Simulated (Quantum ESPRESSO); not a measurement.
# The (110) face of zinc-blende GaP (10-atom slab): surface electronic structure

Aim: the bands that angle-resolved photoemission would see on the (110) face of zinc-blende GaP (10-atom slab), and the vacuum level.

Method: DFT, PBEsol, plane waves, ultrasoft GBRV pseudopotentials, scalar-relativistic, in Quantum ESPRESSO 7.5.

## (1) The starting structure

The cell holds 10 atoms: 5 P and 5 Ga. Cell: a = 3.854 Å, b = 5.451 Å, c = 22.009 Å, α = 90.0°, β = 90.0°, γ = 90.0°. It derives from GaP. How the cell was made: stoichiometric; both faces alike; atomic planes: 5. Regions: L1, 2 atoms (1 Ga and 1 P); L2, 2 atoms (1 Ga and 1 P); L3, 2 atoms (1 Ga and 1 P); rest, 4 atoms (2 Ga and 2 P). Vacuum lies along c.

## (2) Relaxing the atoms

Levels and vacuum steps follow bond lengths, so the atoms are relaxed first. 2 atoms are held to stand for the bulk.

File relax.in:

```
&control
  calculation = 'relax'
  prefix = 'pes'
  outdir = './tmp'
  pseudo_dir = './pp'
  tprnfor = .true.
  nstep = 45
  forc_conv_thr = 0.00117
/
&system
  ibrav = 0
  nat = 10
  ntyp = 2
  ecutwfc = 40.0
  ecutrho = 200.0
  occupations = 'smearing'
  nbnd = 70
  smearing = 'fd'
  degauss = 0.00147
/
&electrons
  conv_thr = 6e-08
  mixing_beta = 0.3
  electron_maxstep = 120
  mixing_mode = 'local-TF'
/
&ions
/
ATOMIC_SPECIES
P 30.9738 p_pbesol_v1.5.uspp.F.UPF
Ga 69.7230 ga_pbesol_v1.4.uspp.F.UPF
CELL_PARAMETERS angstrom
 3.854439064 0.000000000 0.000000000
 0.000000000 5.451000000 0.000000000
 0.000000000 0.000000000 22.008878129
ATOMIC_POSITIONS crystal
P 0.500000000 0.250000000 0.681946533
Ga 0.000000000 0.000000000 0.663772049
Ga 0.500000000 0.500000000 0.587565551
P 0.000000000 0.750000000 0.587565551
Ga 0.000000000 0.000000000 0.500000000 0 0 0
P 0.500000000 0.250000000 0.500000000 0 0 0
Ga 0.500000000 0.500000000 0.412434449
P 0.000000000 0.750000000 0.412434449
Ga 0.000000000 0.000000000 0.336227951
P 0.500000000 0.250000000 0.318053467
K_POINTS automatic
6 4 1 0 0 0
```

Command:

```
> OMP_NUM_THREADS=1 mpirun -n 4 pw.x -nk 2 -in relax.in > relax.out
```

The log of the run:

```text
Program PWSCF v.7.5 starts

     This program is part of the open-source Quantum ESPRESSO suite
     for quantum simulation of materials; please cite
         "P. Giannozzi et al., J. Phys.:Condens. Matter 21 395502 (2009);
         "P. Giannozzi et al., J. Phys.:Condens. Matter 29 465901 (2017);
         "P. Giannozzi et al., J. Chem. Phys. 152 154105 (2020);
          URL
     in publications or presentations arising from this work. More details at

     Parallel version (MPI & OpenMP), running on       4 processor cores
     Number of MPI processes:                 4
     Threads/MPI process:                     1

     MPI processes distributed on     1 nodes
     502851 MiB available memory on the printing compute node when the environment starts

     Current dimensions of program PWSCF are:
     Max number of different atomic species (ntypx) = 10
     Max number of k-points (npk) =  40000
     Max angular momentum in pseudopotentials (lmaxx) =  4
     Message from routine setup:
     using ibrav=0 with symmetry is DISCOURAGED, use correct ibrav instead

     K-points division:     npool     =       2
     R & G space division:  proc/nbgrp/npool/nimage =       2
     Subspace diagonalization in iterative solution of the eigenvalue problem:
     a serial algorithm will be used

     Parallelization info
     --------------------
     sticks:   dense  smooth     PW     G-vecs:    dense   smooth      PW
     Min         603     476    138                74622    53350    8474
     Max         604     477    139                74623    53353    8485
     Sum        1207     953    277               149245   106703   16959

     Using Slab Decomposition

     bravais-lattice index     =            0
     lattice parameter (alat)  =       7.2838  a.u.
     unit-cell volume          =    3120.5552 (a.u.)^3
     number of atoms/cell      =           10
     number of atomic types    =            2
     number of electrons       =       120.00
     number of Kohn-Sham states=           70
     kinetic-energy cutoff     =      40.0000  Ry
     charge density cutoff     =     200.0000  Ry
     scf convergence threshold =      6.0E-08
     mixing beta               =       0.3000
     number of iterations used =            8  local-TF  mixing
     energy convergence thresh.=      1.0E-04
     force convergence thresh. =      1.2E-03
     Exchange-correlation= SLA  PW   PSX  PSC
                           (   1   4  10   8   0   0   0)
     nstep                     =           45

     celldm(1)=   7.283834  celldm(2)=   0.000000  celldm(3)=   0.000000
     celldm(4)=   0.000000  celldm(5)=   0.000000  celldm(6)=   0.000000

     crystal axes: (cart. coord. in units of alat)
               a(1) = (   1.000000   0.000000   0.000000 )
[...]
k = 0.3333 0.1768 0.0000 ( 13308 PWs)   bands (ev):

[...]
k = 0.3333-0.3536 0.0000 ( 13294 PWs)   bands (ev):

[...]
k =-0.5000 0.0000 0.0000 ( 13322 PWs)   bands (ev):

[...]
k =-0.5000 0.1768 0.0000 ( 13312 PWs)   bands (ev):

[...]
3.2346   3.2859   3.9639   4.1016   4.9753   5.3048

          k =-0.5000-0.3536 0.0000 ( 13316 PWs)   bands (ev):

[...]
-5.8775  -5.8019  -3.0248  -2.9505  -2.7487  -2.3560  -1.6976  -1.5566
    -1.4677  -1.1772  -0.4216  -0.2594   1.6557   2.7878   2.9749   3.4595
     3.8674   4.3511   4.5057   4.6213   5.1303   5.1344

     the Fermi energy is     0.7164 ev

!    total energy              =   -2152.47362412 Ry
[...]
smearing contrib. (-TS)   =      -0.00000000 Ry
     internal energy E=F+TS    =   -2152.47362412 Ry

     The total energy is F=E-TS. E is the sum of the following terms:
     one-electron contribution =   -7812.00663190 Ry
     hartree contribution      =    3915.04700497 Ry
     xc contribution           =    -269.20910777 Ry
     ewald contribution        =    2013.69511058 Ry

     convergence has been achieved in  12 iterations

[...]
Forces acting on atoms (cartesian axes, Ry/au):

[...]
atom    9 type  2   force =     0.00000000   -0.00219698    0.00069573
     atom   10 type  1   force =     0.00000000    0.00455516    0.00129180

     Total force =     0.011080     Total SCF correction =     0.000301
     Energy error            =      2.2E-04 Ry
     Gradient error          =      4.6E-03 Ry/Bohr

     number of scf cycles    =  14
     number of bfgs steps    =  13

     energy             old  =   -2152.4734014423 Ry
     energy             new  =   -2152.4736241192 Ry

     CASE: energy            _new < energy            _old

     new trust radius        =       0.0293224347 bohr
     new conv_thr            =       0.0000000013 Ry

ATOMIC_POSITIONS (crystal)
[...]
Ga               0.0000000000        0.0000000000        0.5000000000    0   0   0
P                0.5000000000        0.2500000000        0.5000000000    0   0   0
[...]
Ga              -0.0000000000        0.0598738208        0.3451904208
P                0.5000000000        0.2638440161        0.3159683645

     XML data file
     NEW-OLD atomic charge density approx. for the potential

[...]
per-process dynamical memory:   137.7 Mb

     Self-consistent Calculation

[...]
total energy              =   -2152.47409980 Ry
     estimated scf accuracy    <       0.00157981 Ry

     iteration #  2     ecut=    40.00 Ry     beta= 0.30
     Davidson diagonalization with overlap
     ethr =  1.32E-06,  avg # of iterations =  1.1

     negative rho (up, down):  3.702E-04 0.000E+00

     total cpu time spent up to now is     1124.0 secs

     total energy              =   -2152.47382024 Ry
     estimated scf accuracy    <       0.00110818 Ry

     iteration #  3     ecut=    40.00 Ry     beta= 0.30
     Davidson diagonalization with overlap
     ethr =  9.23E-07,  avg # of iterations =  2.0

     negative rho (up, down):  3.376E-04 0.000E+00

     total cpu time spent up to now is     1129.7 secs

     total energy
```

It took 26 min on 4 MPI ranks of Arm Neoverse V2, shared host.

The run was cut off at the time limit before the relaxation met all its tests.

(Part 1 of 5 ends here.)

[Logs are printed without paths, hosts, clocks, repeated set-up lines and the standing remarks that a program may print on its own settings, such as how far it seeks lower states.]

[Hosts, paths, dates, database ids (printed as entryN), source tags and the programs' standing remarks are cut or masked in the printed files.]

[Maps of the electrostatic potential energy from the unnamed code leave out the sawtooth potential of an applied field or a dipole correction, so their vacuum need not be flat; work functions include it.]
